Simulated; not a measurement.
# LiH (001) on Cr(100): work function and capacitance, part 3 of 3

Wanted: Δφ, ε and EOT of LiH (001) on Cr(100).

Plane-wave DFT, PBEsol, built-in PAW.

So far, work function, upper face (eV): step 2 (the bare metal) 4.13; step 3 (7 atoms, units 1) 3.91; step 7 (9 atoms, units 2) 3.77; step 11 (11 atoms, units 3) 3.71; step 15 (15 atoms, units 5) 3.66.

### Step 18. Response with the atoms held, 15 atoms, units 5 (continued)

Local field over the applied field, running mean. From the potentials at -0.1 and 0.1 V/Å; running mean over 1.438 and then 2.04 Å. Local field over applied field against z:

z (Å), local field over applied field and a bar from the least value:
```
        5      0.967 #############################
        6      0.850 ##########################
        7      0.527 ################
        8      0.131 #####
        9     -0.027 
       10     -0.006 #
       11      0.000 #
       12     -0.001 #
       13      0.000 #
       14     -0.011 
       15      0.016 #
       16      0.108 ####
       17      0.131 #####
       18      0.119 ####
       19      0.142 #####
       20      0.167 ######
       21      0.179 ######
       22      0.190 ######
       23      0.196 #######
       24      0.198 #######
       25      0.185 ######
       26      0.262 ########
       27      0.567 #################
       28      0.868 ##########################
       29      0.976 #############################
       30      0.997 ##############################
```

From the metal's top layer to the film's top atom it is 11.4 Å, gap included. Seen from far outside, the potential is that of a bare conductor whose surface lies 0.57 Å under the top atom: the vacuum-equivalent thickness, 0.57 Å.

### Step 19. Work function against thickness

This step: plane-wave DFT, PBEsol, built-in PAW; work function against the film's thickness.

The runs are now put side by side.

Table of work function, upper face by units of the film:

| units of the film | work function, upper face (eV) |
| --- | --- |
| 0.00 | 4.13 |
| 1.00 | 3.91 |
| 2.00 | 3.77 |
| 3.00 | 3.71 |
| 5.00 | 3.66 |

The dipole along the normal by units of the film:

| units of the film | dipole along the normal (e·Å) |
| --- | --- |
| 0.00 | 0.00249 |
| 1.00 | 0.0126 |
| 2.00 | 0.0191 |
| 3.00 | 0.0218 |
| 5.00 | 0.0240 |

### Step 20. Capacitance series, atoms held

This step: plane-wave DFT, PBEsol, built-in PAW; capacitance of a film on a metal against thickness, atoms held.

Films in series add their inverse capacitances, so the voltage drop grows with thickness at the rate 1/ε.

Numbers from this step:

```
slope                : 0.1881
ε of the interior    : 5.317
intercept of the fit : -1.549 Å
```

The vacuum-equivalent thickness by film thickness:

| film thickness (Å) | vacuum-equivalent thickness (Å) |
| --- | --- |
| 3.47 | -0.947 |
| 5.44 | -0.471 |
| 7.41 | -0.138 |
| 11.36 | 0.565 |

By hand, from the thinnest and the thickest film: slope = (0.565 − (-0.947)) / (11.365 − 3.472) = 0.192, so ε = 1/0.192 = 5.22.

### Step 21. The same run with other settings

This step: plane-wave DFT, PBEsol, built-in PAW.

System of this step: 1 unit of LiH (001) on Cr(100). The cell holds 7 atoms: 5 Cr, 1 Li and 1 H. Its edges and angles: a = 2.885 Å, b = 2.885 Å, c = 26.556 Å, α = 90.0°, β = 90.0°, γ = 90.0°. Regions: metal, 5 atoms (5 Cr); film, 2 atoms (1 Li and 1 H). Vacuum lies along c.

An input spoilt on purpose, to show how the run answers: it repeats the earlier run at 0.1 V/Å, 1 unit with efield.ramp_width from 0.06 to 0.9, and scf.max_iter set to 60.

input.yaml

```yaml
crystal:
  lattice:
    - [2.88499567, 0.0, 0.0]
    - [0.0, 2.88499567, 0.0]
    - [0.0, 0.0, 26.5555193862]
  atoms:
    - { symbol: Cr, position: [0.0, 0.0, 0.3389125955] }
    - { symbol: Cr, position: [0.5, 0.5, 0.3930634794] }
    - { symbol: Cr, position: [0.0, 0.0, 0.4428683555] }
    - { symbol: Cr, position: [0.5, 0.5, 0.4984580527] }
    - { symbol: Cr, position: [0.0, 0.0, 0.5427414996] }
    - { symbol: Li, position: [0.0, 0.0, 0.6720812974] }
    - { symbol: H, position: [0.5, 0.5, 0.6734749992] }
kpoints:
  mp_grid: { grid: [12, 12, 1] }
hamiltonian:
  xc: pbesol
scf:
  occupations: { method: fermi_dirac, width: 0.1 }
  convergence: { dr2_threshold: 1.0e-10 }
  max_iter: 60
efield:
  axis: 3
  dipole_correction: true
  ramp_position: 0.97
  ramp_width: 0.9
  amplitude: 0.1
output:
  write_potential: true
  write_density: true
  volumetric_format: npy
```

Started as:

```console
$ dft run input.yaml --threads 4 --pin off --max-ram 6144MiB --backend cpu --events-out ev --progress --plain --runs-dir out
```

Run time: 0.2 s. Hardware: 4 threads of Arm Neoverse V2, shared host; peak memory 0.35 GiB.

The program refused the input before any cycle.

The program's message: “Error: efield: ion 0 (Cr) at fractional coordinate 0.3389 along the field axis lies inside the sawtooth ramp with 2 of the planes that the density is read on at each end, [0.9589, 0.8811] — the ramp m …”

The fault put into the input: a ramp so wide that it reaches the atoms.

### Step 22. Varying the input: efield.ramp_width = 0.04

Another changed input: it repeats the earlier run at 0.1 V/Å, 1 unit with efield.ramp_width from 0.06 to 0.04.

input.yaml: that of step 21 with these lines changed.

```diff
@@ -20,3 +20,2 @@
   convergence: { dr2_threshold: 1.0e-10 }
-  max_iter: 60
 efield:
@@ -25,3 +24,3 @@
   ramp_position: 0.97
-  ramp_width: 0.9
+  ramp_width: 0.04
   amplitude: 0.1
```

Run time: 13 s. Hardware: 4 threads; peak memory 0.71 GiB.

This step gave:

- energy at zero smearing: -16960.5699 eV
- dipole along the normal: 0.06735 e·Å

| quantity | this run | earlier run | difference |
| --- | --- | --- | --- |
| dipole along the normal (e·Å) | 0.06735 | 0.06735 | 8.3e-7 |

The dipole moves by under 0.5 % or 5e-5 e·Å.

### Step 23. Results

```json
{
 "work function of the strained metal": "4.13 eV",
 "work function with 1 unit": "3.91 eV",
 "work function with 2 units": "3.77 eV",
 "work function with 3 units": "3.71 eV",
 "work function with 5 units": "3.66 eV",
 "electronic ε of the film": "5.32",
 "vacuum-equivalent thickness, 5 units, atoms held": "0.565 Å"
}
```

The thickest film changes the work function by -0.47 eV, to 3.66 eV, and the film's electronic ε comes to 5.32. The change is set by the first layers and then levels off. A fall is what compression of the metal's electron tail, or electrons passing from film to metal, would give. Each further ångström of film adds 0.19 Å of vacuum-equivalent thickness with the atoms held. The intercept, -1.5 Å, holds the interface and the free surface together; it counts up to the top atom, and the screening charge reaches about an ångström beyond that. Film thickness counts from the metal's top layer to the film's top atom, and the fit includes the thinnest film, which has no interior. There is no dispersion term, so a weakly bound film may sit too far out, which weakens the change of the work function. The metal is strained by 0.17 % against its tabulated lattice to fit the film, and one registry was run. The main runs have no spin polarisation; a magnetic state could lie lower and would change these results.

[Logs are printed without paths, hosts, clocks, repeated set-up lines and the standing remarks that a program may print on its own settings, such as how far it seeks lower states.]

[Hosts, paths, dates, database ids (printed as entryN), source tags and the programs' standing remarks are cut or masked in the printed files.]

[Maps of the electrostatic potential energy from the program leave out the sawtooth potential of an applied field or a dipole correction, so their vacuum need not be flat; planar profiles and work functions include it.]
